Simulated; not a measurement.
# Rh-Cu-Cu-Cu-Rh stack of (111) layers: electron–phonon coupling and resistivity, part 2 of 2

The plan: relax Rh-Cu-Cu-Cu-Rh stack of (111) layers, check its phonons, and, if the lattice is stable, compute its Eliashberg function and ρ(T).

DFT PBE, scalar-relativistic, plane waves, PAW; PAW set soft_1.

So far, coupling constant λ: step 6 (electron–phonon run: q 2×2×1, k 8×8×1, scattering 12×12×1) 0.541. Also log mean phonon energy ħω_log (meV): step 6 10.0.

In doubt: the program doubts the meshes or the phonons of the coupling sums (step 9), which bears on λ, Tc and transport values.

## (9) Electron–phonon run: Methfessel–Paxton smearing of 0.5 eV

Contents of input.yaml:

```yaml
crystal:
  lattice:
    - [2.6025823916, 0.0, 0.0]
    - [-1.3012911958, 2.2539024666, 0.0]
    - [0.0, 0.0, 40.4738775071]
  atoms:
    - { symbol: Rh, position: [0.0, 0.0, 0.1342699344] }
    - { symbol: Cu, position: [0.3333333333, 0.6666666667, 0.1877215786] }
    - { symbol: Cu, position: [0.6666666667, 0.3333333333, 0.238881733] }
    - { symbol: Cu, position: [0.0, 0.0, 0.2900418874] }
    - { symbol: Rh, position: [0.3333333333, 0.6666666667, 0.3434935316] }
  periodic: [true, true, false]
kpoints:
  mp_grid: { grid: [8, 8, 1] }
hamiltonian:
  xc: pbe
  pseudopotentials: { kind: paw, paw: { folder: soft_1 } }
scf:
  occupations: { method: methfessel_paxton, width: 0.5 }
output:
  eigenvalues: true
phonons:
  method: dfpt
  qmesh: [2, 2, 1]
  temperatures: { t_max: 1000, t_step: 50 }
  qpath:
    path:
      - [0.0, 0.0, 0.0]
      - [0.5, 0.0, 0.0]
      - [0.33333333, 0.33333333, 0.0]
      - [0.0, 0.0, 0.0]
    npoints: 10
  electrical_resistivity:
    mesh: [12, 12, 1]
    temperatures: [20.0, 50.0, 77.0, 100.0, 150.0, 200.0, 300.0, 400.0, 600.0, 800.0]
  electron_occupations: "off"
```

Started as:

```sh
> dft run input.yaml --threads 4 --pin off --max-ram 12288MiB --backend cpu --events-out ev --progress --plain --runs-dir out
```

It took 6.7 min on 4 threads of Arm Neoverse V1, shared host; peak memory 2.4 GiB.

This step gave:

```
zero point energy                                 : 0.1394 eV/cell
highest frequency, solved or plainly interpolated : 247.3 cm⁻¹
sheet resistance 300K                             : 128.6 Ω/square, mean in the plane
resistivity at 300 K                              : 52.05 μΩ cm, mean of the axes, of the whole cell with its vacuum
coupling constant λ                               : 0.504
density of states at the Fermi level              : 2.149 states/eV a spin and cell
log mean phonon energy ħω_log                     : 10.64 meV
transport coupling constant λ_tr                  : 0.682, 0.682, 0 (xx, yy, zz)
Drude plasma energy                               : 3.579, 3.579, 0 eV (xx, yy, zz), of the whole cell with its vacuum
second-moment phonon energy ħω₂                   : 13.83 meV, from the broadened α²F curve
```

Some points of the scattering mesh along the symmetry lines, up to three branches each (those of largest λ), at most 39 rows; the frequencies are those of the scattering step, which can differ from the solved and plainly interpolated ones; single rows converge slowly. Mode couplings:

```csv
q1,q2,q3,branch,ħω (meV),λ_q,half width (meV)
0.1667,0,0,1,4.47,0.0748,0.0101
0.1667,0,0,2,6.77,0.0616,0.0191
0.1667,0,0,4,8.14,0.0693,0.031
0.4167,0,0,1,8.91,0.13,0.0695
0.4167,0,0,2,9.66,0.117,0.0739
0.4167,0,0,4,14.43,0.0222,0.0312
0.4167,0.1667,0,1,9.28,0.302,0.175
0.4167,0.1667,0,2,9.44,0.291,0.175
0.4167,0.1667,0,5,18.22,0.035,0.0784
0.1667,0.1667,0,1,7.09,0.153,0.052
0.1667,0.1667,0,2,8.06,0.14,0.0614
0.1667,0.1667,0,11,22.48,0.0386,0.132
```

The program warns of modes at or below zero frequency in the interpolation and leaves them out of its thermodynamic sums. By its own test the run is not converged in the mesh. λ = 0.504 and 129 Ω per square at 300 K, against 0.541 and 139 in the run with q 2×2×1, k 8×8×1, scattering 12×12×1 (-6.8 % and -7.7 %). The run's own test puts 19 % between its two finest meshes on the component of the resistivity at 300 K that moves most, more than that change; on the next coarser mesh the mean ρ changes by -7.8 % between the two runs, against -7.7 % on the finest. By the run's own test λ moves by 15 % between its two finest scattering meshes. A setting like this serves as a test and not for results.

## (10) All runs side by side

Series, by row:

```csv
run,change,level of theory,method,q mesh or supercell,k mesh,scattering mesh,smearing,N(E_F) (states/eV/spin),lambda,omega_log (meV),"rho 300 K, whole cell (μΩ cm)",core-minutes,wall (s)
a,-,"PBE, scalar-relativistic, PAW; PAW set soft_1",dfpt,2x2x1,8x8x1,12x12x1,methfessel_paxton 0.2,2.13,0.5408,10.03,56.42,24,380
w0,Methfessel–Paxton smearing of 0.5 eV,"PBE, scalar-relativistic, PAW; PAW set soft_1",dfpt,2x2x1,8x8x1,12x12x1,methfessel_paxton 0.5,2.149,0.504,10.64,52.05,25,400
```

## (11) Summary of results

```
run                                             : PBE, q 2×2×1, k 8×8×1, scattering 12×12×1
coupling constant λ                             : 0.541
log mean phonon energy ħω_log                   : 10.0 meV
states at the Fermi level                       : 2.13 states/eV/spin/cell
sheet resistance at 300 K                       : 139 Ω per square
change between its two finest scattering meshes : λ 13 %, resistivity at 300 K 19 %
time of that run                                : 6.4 min
```

What this shows: On the last rung that gave a resistivity at the base settings (q 2×2×1, k 8×8×1, scattering 12×12×1), Rh-Cu-Cu-Cu-Rh stack of (111) layers has λ = 0.54 and a phonon-limited sheet resistance of 139 Ω per square at 300 K. The coupling constant from the curve is λ = 0.54; modes below 9.56 meV give half. The coupling is moderate (λ = 0.54), so phonons raise the electrons' mass at the Fermi surface by about 54 %, if this value holds on finer meshes. A finer rung stopped at an imaginary mode of its scattering step, so the stability of the lattice, and with it these numbers, is not settled. By the run's own test λ moves by 13 % between the two scattering meshes. Values of ρ(T) under 50 K rest on the softest modes, mostly interpolated ones, and are the least sure of the table. The high-temperature form ρ = 2π k_B T λ_tr/(ħ ε₀ ω_p²) gives 68.3 μΩ cm along x at 300 K, against 56.4 from the Boltzmann equation. By their share in the modes' patterns, Rh atoms take 70 % of λ. The three lowest branches give 67 % of λ. By the run's own test, which takes the component that moves most, the resistivity at 300 K moves by 19 % between its two finest scattering meshes, so it is not converged. In the run quoted no mode is imaginary at the wavevectors of the 2×2×1 mesh; another run of the session found or stopped at an imaginary mode. In the plain interpolation 0.09 % of the modes are imaginary. On the same meshes, Methfessel–Paxton smearing of 0.5 eV moves λ from 0.541 to 0.504 and the resistivity at 300 K from 56.4 to 52.0 μΩ cm. Only scattering by harmonic phonons counts; impurities, grain boundaries and thermal expansion are left out. The resistivity belongs to the whole cell, vacuum included; the sheet resistance is the quantity that does not depend on the vacuum. The c of the given cell is the typed one; the program laid its own vacuum and ran the layer in a cell 40.5 Å high. The structure was built by hand as an ordered model, and its stability against other phases was not tested.

[Logs are printed without paths, hosts, clocks, repeated set-up lines and the standing remarks that a program may print on its own settings, such as how far it seeks lower states.]

[Hosts, paths, dates, database ids (printed as entryN), source tags and the programs' standing remarks are cut or masked in the printed files.]
